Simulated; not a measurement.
# NaF/CaO: short-period superlattices, part 2 of 2

Aim: gap, minibands and decay constants of NaF/CaO superlattices of several periods. The crystals are NaF rock salt(001) and CaO rock salt(001), on a common net of side 3.323 Å (+0.0 % and -2.7 % against typed lattice constants near PBE's). Layer spacings come from each crystal relaxed along the normal on that net, and the joins take the mean spacing. The stacks are then relaxed. The first steps treat the bulk crystals alone.

PBE DFT, plane waves, PAW files (the session's first sound run).

So far, gap on path (eV): step 3 (the bulk crystal and its band edges, strain -0.0001, crystal NaF rock salt(001)) 6.09; step 5 (the bulk crystal and its band edges, strain -0.027, crystal CaO rock salt(001)) 3.58; step 7 (band edges of the superlattice, atomic layers of each crystal 2×1, k-mesh 8×8×4) 3.24; step 10 (band edges of the superlattice, atomic layers of each crystal 1×3, k-mesh 8×8×4) 3.91.

## (11) Minibands and complex bands along the stacking, atomic layers of each crystal 1×3

This step: PBE DFT, plane waves, PAW files; complex bands by layer matching along the plane's normal.

File input.yaml:

```yaml
crystal:
  lattice:
    - [3.323, 0.0, 0.0]
    - [0.0, 3.323, 0.0]
    - [0.0, 0.0, 9.7179037319]
  atoms:
    - { symbol: F, position: [0.0, 0.0, 0.0] }
    - { symbol: Na, position: [0.5, 0.5, 0.0] }
    - { symbol: O, position: [0.5, 0.5, 0.2506895013] }
    - { symbol: Ca, position: [0.0, 0.0, 0.2504173844] }
    - { symbol: O, position: [0.0, 0.0, 0.5] }
    - { symbol: Ca, position: [0.5, 0.5, 0.5] }
    - { symbol: O, position: [0.5, 0.5, 0.7493104987] }
    - { symbol: Ca, position: [0.0, 0.0, 0.7495826156] }
kpoints:
  mp_grid: { grid: [8, 8, 4] }
scf:
  occupations: { method: fixed }
  max_iter: 120
hamiltonian:
  xc: pbe
output:
  eigenvalues: true
  transmission:
    leads: [[0, 0]]
    kpoints: [[0.0, 0.0], [0.5, 0.0]]
    e_range: [-1.5, 5.41]
    de: 0.1
```

The run is started by

```console
$ dft run input.yaml --threads 4 --pin off --max-ram 10240MiB --backend cpu --events-out ev --progress --plain --runs-dir out
```

It took 6 s on 4 threads of Arm Neoverse V2, shared host; peak memory 0.48 GiB; 20 s of CPU time.

Numbers from this step:

- decay constant at the filling level, zone centre: 0.3196 Å⁻¹
- decay constant at the filling level, slowest listed point: 0.3196 Å⁻¹

Lower lead, k parallel (0, 0); values up to 1.5 1/Å, a degenerate pair printed once or twice; energies at which all values exceed this have no row. The Im kz of the slowest decaying states by energy, zero at the highest filled level on the SCF mesh:

```csv
energy (eV),decay 1 (Å⁻¹),decay 2 (Å⁻¹),decay 3 (Å⁻¹),decay 4 (Å⁻¹)
-1.500,0.317,1.02,1.21,1.40
-1.000,0.0968,0.506,1.02,1.05
-0.500,0.576,0.808,0.941,1.29
0.000,0.0511,0.226,0.618,1.09
0.500,0.288,0.647,0.675,1.17
1.000,0.316,0.667,0.754,1.10
1.500,0.325,0.680,0.783,1.02
2.000,0.320,0.688,0.790,0.936
2.500,0.300,0.692,0.785,0.836
3.000,0.264,0.691,0.714,0.770
3.500,0.200,0.541,0.688,0.746
4.000,0.243,0.680,0.714,1.15
4.500,0.217,0.668,0.674,1.08
5.000,0.0946,0.290,0.623,0.650
```

Lower lead, k parallel (0.5, 0); values up to 1.5 1/Å, a degenerate pair printed once or twice; energies at which all values exceed this have no row. Im kz of the slowest decaying states against energy, zero at the highest filled level on the SCF mesh:

```csv
energy (eV),decay 1 (Å⁻¹),decay 2 (Å⁻¹),decay 3 (Å⁻¹),decay 4 (Å⁻¹)
-1.50,0.515,0.578,0.691,0.770
-1.20,0.146,0.147,0.462,0.668
-0.90,0.245,0.423,0.742,0.822
-0.70,0.400,0.465,0.759,0.861
-0.40,0.500,0.512,0.766,0.897
-0.10,0.522,0.589,0.759,0.919
0.00,0.527,0.613,0.752,0.925
0.20,0.537,0.668,0.726,0.930
0.40,0.545,0.708,0.933,0.940
0.70,0.553,0.720,0.934,0.946
1.00,0.560,0.728,0.932,0.949
1.30,0.564,0.732,0.927,0.949
1.50,0.565,0.734,0.922,0.948
1.80,0.567,0.734,0.913,0.944
2.10,0.566,0.732,0.901,0.938
2.40,0.564,0.728,0.888,0.931
2.60,0.562,0.724,0.878,0.925
2.90,0.557,0.716,0.861,0.915
3.20,0.551,0.707,0.842,0.904
3.50,0.543,0.695,0.822,0.891
3.70,0.537,0.686,0.807,0.881
4.00,0.526,0.671,0.784,0.865
4.30,0.513,0.654,0.758,0.848
4.60,0.498,0.634,0.730,0.828
4.80,0.486,0.618,0.709,0.814
5.10,0.466,0.592,0.676,0.791
5.40,0.442,0.561,0.639,0.765
```

At the listed wavevectors the last open channel is at -0.50 eV and the next at +4.00 eV on the grid, wider than the gap, since narrow bands can fall between grid energies. At +2.00 eV, the grid energy nearest the filling level (the middle of the gap on the SCF mesh), the slowest state at the listed wavevectors decays with κ = 0.320 Å⁻¹, its amplitude falling by e over 3.1 Å.

## (12) Relaxing the interfaces, stack NaF 1 / CaO 4, atomic layers of each crystal 1×4

This step: PBE DFT, plane waves, PAW files.

System of this step: NaF (1) / CaO (4). The cell holds 10 atoms: 1 F, 1 Na, 4 O and 4 Ca. Its edges and angles: a = 3.323 Å, b = 3.323 Å, c = 12.398 Å, α = 82.3°, β = 82.3°, γ = 90.0°. Regions: 0: NaF, 2 atoms (1 F and 1 Na); 1: CaO, 8 atoms (4 O and 4 Ca). The structure's axis is c.

File input.yaml:

```yaml
crystal:
  lattice:
    - [3.323, 0.0, 0.0]
    - [0.0, 3.323, 0.0]
    - [1.6615, 1.6615, 12.1738053371]
  atoms:
    - { symbol: F, position: [0.0, 0.0, 0.0] }
    - { symbol: Na, position: [0.5, 0.5, 0.0] }
    - { symbol: O, position: [0.4013024197, 0.4013024197, 0.1973951607] }
    - { symbol: Ca, position: [-0.0986975803, -0.0986975803, 0.1973951607] }
    - { symbol: O, position: [-0.1995658601, -0.1995658601, 0.3991317202] }
    - { symbol: Ca, position: [0.3004341399, 0.3004341399, 0.3991317202] }
    - { symbol: O, position: [0.1995658601, 0.1995658601, 0.6008682798] }
    - { symbol: Ca, position: [-0.3004341399, -0.3004341399, 0.6008682798] }
    - { symbol: O, position: [-0.4013024197, -0.4013024197, 0.8026048393] }
    - { symbol: Ca, position: [0.0986975803, 0.0986975803, 0.8026048393] }
kpoints:
  mp_grid: { grid: [8, 8, 2] }
scf:
  occupations: { method: fixed }
  max_iter: 120
hamiltonian:
  xc: pbe
output:
  eigenvalues: false
  forces: true
relax:
  f_tol: 0.02
  max_steps: 40
```

Elapsed: 10 s, on 4 threads; peak memory 0.57 GiB; 40 s of CPU time.

Relaxation path:

```csv
step,energy less that of the first step (eV),largest force component (eV/Å)
1,0.0000,0.1517
2,-0.0075,0.0898
3,-0.0076,0.0965
4,-0.0091,0.0177
5,-0.0091,0.0175
```

The atoms that moved most (Å):

```csv
atom,dx,dy,dz,length
O3,0.000,0.000,0.038,0.038
O9,0.000,0.000,-0.038,0.038
Ca4,0.000,0.000,0.033,0.033
Ca10,0.000,0.000,-0.033,0.033
```

The largest force component on a free atom ends at 0.018 eV/Å.

## (13) Band edges of the superlattice, atomic layers of each crystal 1×4, k-mesh 8×8×2

File input.yaml:

```yaml
crystal:
  lattice:
    - [3.323, 0.0, 0.0]
    - [0.0, 3.323, 0.0]
    - [1.6615, 1.6615, 12.1738053371]
  atoms:
    - { symbol: F, position: [0.0, 0.0, 0.0] }
    - { symbol: Na, position: [0.5, 0.5, 0.0] }
    - { symbol: O, position: [0.3997463679, 0.3997463679, 0.2005074205] }
    - { symbol: Ca, position: [-0.1000674543, -0.1000674543, 0.2001350126] }
    - { symbol: O, position: [-0.1995529388, -0.1995529388, 0.399105603] }
    - { symbol: Ca, position: [0.3003153784, 0.3003153784, 0.3993690259] }
    - { symbol: O, position: [0.1995529388, 0.1995529388, 0.600894397] }
    - { symbol: Ca, position: [-0.3003153784, -0.3003153784, 0.6006309741] }
    - { symbol: O, position: [-0.3997463679, -0.3997463679, 0.7994925795] }
    - { symbol: Ca, position: [0.1000674543, 0.1000674543, 0.7998649874] }
kpoints:
  mp_grid: { grid: [8, 8, 2] }
  band_path: { path: [VBM, CBM], npoints: 24 }
scf:
  occupations: { method: fixed }
  max_iter: 120
hamiltonian:
  xc: pbe
output:
  eigenvalues: true
  write_potential: true
  write_density: true
  volumetric_format: npy
```

The job ended after 16 s (4 threads; peak memory 0.53 GiB).

The electronic bands at the labelled points (eV, zero at the Fermi level (highest filled level under fixed occupations); v1 is the highest filled band, c1 the lowest empty one):

```csv
point,v4,v3,v2,v1,c1,c2,c3,c4
VBM,-0.08,-0.08,0.00,0.00,3.85,4.08,4.29,5.07
halfway,-0.07,-0.07,0.00,0.00,3.85,4.22,4.31,5.04
CBM,-0.07,-0.07,-0.01,-0.01,3.84,4.33,4.42,5.01
```

The searched edges give 3.84 eV, as on the mesh.

For the gap on path, step 7 gave 3.24 eV; this run, with 10 atoms and atomic layers of each crystal 1×4, gives 3.84 eV.

## (14) Minibands and complex bands along the stacking, atomic layers of each crystal 1×4, k-mesh 8×8×2

This step: PBE DFT, plane waves, PAW files; complex bands by layer matching along the plane's normal.

Changes to input.yaml since step 13:

```diff
@@ -18,3 +18,2 @@
   mp_grid: { grid: [8, 8, 2] }
-  band_path: { path: [VBM, CBM], npoints: 24 }
 scf:
@@ -26,4 +25,6 @@
   eigenvalues: true
-  write_potential: true
-  write_density: true
-  volumetric_format: npy
+  transmission:
+    leads: [[0, 0]]
+    kpoints: [[0.0, 0.0], [0.5, 0.0]]
+    e_range: [-1.5, 5.34]
+    de: 0.1
```

Elapsed: 7.8 s, on 4 threads; peak memory 0.54 GiB; 27 s of CPU time.

At the listed wavevectors the last open channel is at -0.40 eV and the next at +4.10 eV on the grid, wider than the gap, since narrow bands can fall between grid energies. At +1.90 eV, the grid energy nearest the filling level (the middle of the gap on the SCF mesh), the slowest state at the listed wavevectors decays with κ = 0.317 Å⁻¹, its amplitude falling by e over 3.2 Å.

## (15) A check of the settings: scf.n_extra_bands = 2

This step: PBE DFT, plane waves, PAW files; complex bands by layer matching along the plane's normal; changed: scf.n_extra_bands = 2.

This run repeats an earlier one, its twin (the minibands run), with one setting changed (scf.n_extra_bands; files written aside). It is meant to test whether the numerical route changes the result or only the time.

Changes to input.yaml since step 14:

```diff
@@ -21,2 +21,3 @@
   max_iter: 120
+  n_extra_bands: 2
 hamiltonian:
```

The job ended after 7.1 s (4 threads; peak memory 0.53 GiB).

Lower lead, k parallel (0, 0); values up to 1.48 1/Å, a degenerate pair printed once or twice; energies at which all values exceed this have no row. Im kz of the slowest decaying states against energy, zero at the highest filled level on the SCF mesh:

```csv
energy (eV),decay 1 (Å⁻¹),decay 2 (Å⁻¹),decay 3 (Å⁻¹),decay 4 (Å⁻¹)
-1.500,0.0834,0.294,0.989,1.18
-1.000,0.0358,0.472,0.902,1.08
-0.500,0.547,0.812,0.812,0.820
0.000,0.0432,0.0445,0.205,0.594
0.500,0.274,0.625,0.642,0.642
1.000,0.306,0.647,0.724,0.724
1.500,0.318,0.661,0.755,0.992
2.000,0.316,0.671,0.764,0.904
2.500,0.300,0.676,0.758,0.801
3.000,0.269,0.673,0.677,0.743
3.500,0.214,0.489,0.675,0.719
4.000,0.0860,0.257,0.669,0.687
4.500,0.0634,0.224,0.645,0.662
5.000,0.0782,0.0966,0.591,0.652
```

Lower lead, k parallel (0.5, 0); values up to 1.48 1/Å, a degenerate pair printed once or twice; energies at which all values exceed this have no row. Im kz of the slowest decaying states against energy, zero at the highest filled level on the SCF mesh:

```csv
energy (eV),decay 1 (Å⁻¹),decay 2 (Å⁻¹),decay 3 (Å⁻¹),decay 4 (Å⁻¹)
-1.500,0.534,0.573,0.781,-
-1.000,0.189,0.710,0.740,-
-0.500,0.457,0.802,0.901,-
0.000,0.528,0.827,0.972,-
0.500,0.570,0.834,1.01,-
1.000,0.596,0.830,1.03,-
1.500,0.613,0.819,1.04,-
2.000,0.623,0.802,1.05,-
2.500,0.626,0.780,1.05,-
3.000,0.622,0.755,1.05,-
3.500,0.611,0.726,1.04,-
4.000,0.593,0.693,1.04,-
4.500,0.565,0.657,1.03,-
5.000,0.525,0.617,1.06,-
```

The energy agrees with the twin's within 2e-6 eV and the result to the printed digits, after as many cycles: the change makes no difference here.

## (16) Outcome

| Property | Result |
| --- | --- |
| gap, 2+1 layers | 3.24 eV |
| gap, 1+3 layers | 3.91 eV |
| gap, 1+4 layers | 3.84 eV |
| least decay at +1.65 eV, listed points, 2+1 layers | 0.364 Å⁻¹ |
| least decay at +2.00 eV, listed points, 1+3 layers | 0.320 Å⁻¹ |
| least decay at +1.90 eV, listed points, 1+4 layers | 0.317 Å⁻¹ |

The gap is smallest for 2+1 layers and largest for 1+3, a spread of 0.67 eV (3.24 to 3.91 eV). Both layers differ between these two. Thickening the second crystal alone, from 3 to 4 planes, takes the gap from 3.91 to 3.84 eV. A semilocal functional narrows gaps.

[Logs are printed without paths, hosts, clocks, repeated set-up lines and the standing remarks that a program may print on its own settings, such as how far it seeks lower states.]

[Hosts, paths, dates, database ids (printed as entryN), source tags and the programs' standing remarks are cut or masked in the printed files.]
